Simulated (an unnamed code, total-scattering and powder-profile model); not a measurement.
# The PDF of TiMn3

Space group Fm-3m (no. 225), a = 5.6807 Å.

```
site  atom    x    y    z
  8c    Mn  1/4  1/4  3/4
  4b    Mn  1/2    0    0
  4a    Ti    0    0    0
```

The structure is made up (other elements in a known structure type) and was relaxed with DFT (PBEsol) in that symmetry; it need not be stable.

G(r) = 4πr[ρ(r) − ρ₀] is calculated in real space: each pair gives a Gaussian of variance (Ui + Uj)(1 − δ₂/r² + Qbroad²r²) and weight bi bj/⟨b⟩², damped by exp(−(Qdamp r)²/2) and cut at Qmax. Settings: X-ray weights (bi = Z), Uiso Mn 0.0102, Ti 0.0102 Å², Qmax 20 Å⁻¹, Qdamp 0.06 Å⁻¹, Qbroad 0.02 Å⁻¹, δ₂ 0 Å², r up to 12.0 Å.

Q: Where are the maxima of G(r), and which pairs make the first ones?

| maximum (Å) | G (Å⁻²) | heaviest pairs near it |
| --- | --- | --- |
| 2.46 | 6.4 | Mn–Mn 2.460 Å, 5.3 per Mn on average; Mn–Ti 2.460 Å, 2.7 per Mn on average |
| 4.01 | 3.8 | Mn–Mn 4.017 Å, 12 per Mn on average; Ti–Ti 4.017 Å, 12 per Ti on average |

Weights bi bj/⟨b⟩² an atom pair: Mn–Mn 1.06, Mn–Ti 0.94, Ti–Ti 0.82.

Further pairs under 3.3 Å, not among the heaviest above: Mn–Mn 2.840 Å, 4 per Mn; Mn–Ti 2.840 Å, 2 per Mn.

Maxima of clear prominence from the shortest distance on, r in Å (G in Å⁻²): 2.46 (6.4), 4.01 (3.8), 4.74 (10.3), 6.27 (10.5), 6.96 (1.9), 7.37 (3.6), 8.44 (12.6), 9.36 (2.6), 10.17 (6.2), 10.86 (6.9), 11.68 (3.0).

| r (Å) | G (Å⁻²) |
| --- | --- |
| 0.90 | -0.97 |
| 1.10 | -1.19 |
| 1.20 | -1.30 |
| 1.40 | -1.52 |
| 1.50 | -1.62 |
| 1.70 | -1.85 |
| 1.80 | -1.94 |
| 2.00 | -2.12 |
| 2.20 | -0.70 |
| 2.30 | 2.33 |
| 2.50 | 6.21 |
| 2.60 | 4.15 |
| 2.80 | 3.04 |
| 3.00 | -0.10 |
| 3.10 | -2.25 |
| 3.30 | -3.49 |
| 3.40 | -3.67 |
| 3.60 | -3.71 |
| 3.70 | -3.28 |
| 3.90 | 1.69 |
| 4.10 | 2.47 |
| 4.20 | -0.84 |
| 4.40 | -3.13 |
| 4.50 | 0.03 |
| 4.70 | 9.92 |
| 4.80 | 9.22 |
| 5.00 | 0.17 |
| 5.20 | -4.76 |
| 5.30 | -5.34 |
| 5.50 | -4.46 |
| 5.60 | -3.46 |
| 5.80 | -3.77 |
| 6.00 | -1.20 |
| 6.10 | 4.15 |
| 6.30 | 10.22 |
| 6.40 | 6.10 |
| 6.60 | -3.92 |
| 6.70 | -4.45 |
| 6.90 | 1.22 |
| 7.10 | -0.08 |
| 7.20 | -0.04 |
| 7.40 | 3.45 |
| 7.50 | 0.21 |
| 7.70 | -6.42 |
| 7.90 | -5.27 |
| 8.00 | -3.92 |
| 8.20 | -0.06 |
| 8.30 | 6.16 |
| 8.50 | 11.27 |
| 8.60 | 4.68 |
| 8.80 | -3.80 |
| 9.00 | -1.53 |
| 9.10 | -1.39 |
| 9.30 | 2.07 |
| 9.40 | 2.29 |
| 9.60 | -4.86 |
| 9.70 | -6.55 |
| 9.90 | -4.32 |
| 10.10 | 4.85 |
| 10.20 | 5.95 |
| 10.40 | -1.18 |
| 10.50 | -0.61 |
| 10.70 | 4.73 |
| 10.90 | 6.56 |
| 11.00 | 2.72 |
| 11.20 | -7.17 |
| 11.30 | -7.75 |
| 11.50 | -3.06 |
| 11.60 | 1.37 |
| 11.80 | 0.75 |

Run time: 12 s on 4 threads of AMD EPYC 9R14 (Zen 4), shared host (unnamed code, cell relaxation, PBEsol, spin-polarised, TiMn3, 4 atoms, k-mesh 8×8×8, cutoff 420 eV).

[Logs are printed without paths, hosts, clocks, repeated set-up lines and the standing remarks that a program may print on its own settings, such as how far it seeks lower states.]

[A formula made up here can match a known compound.]
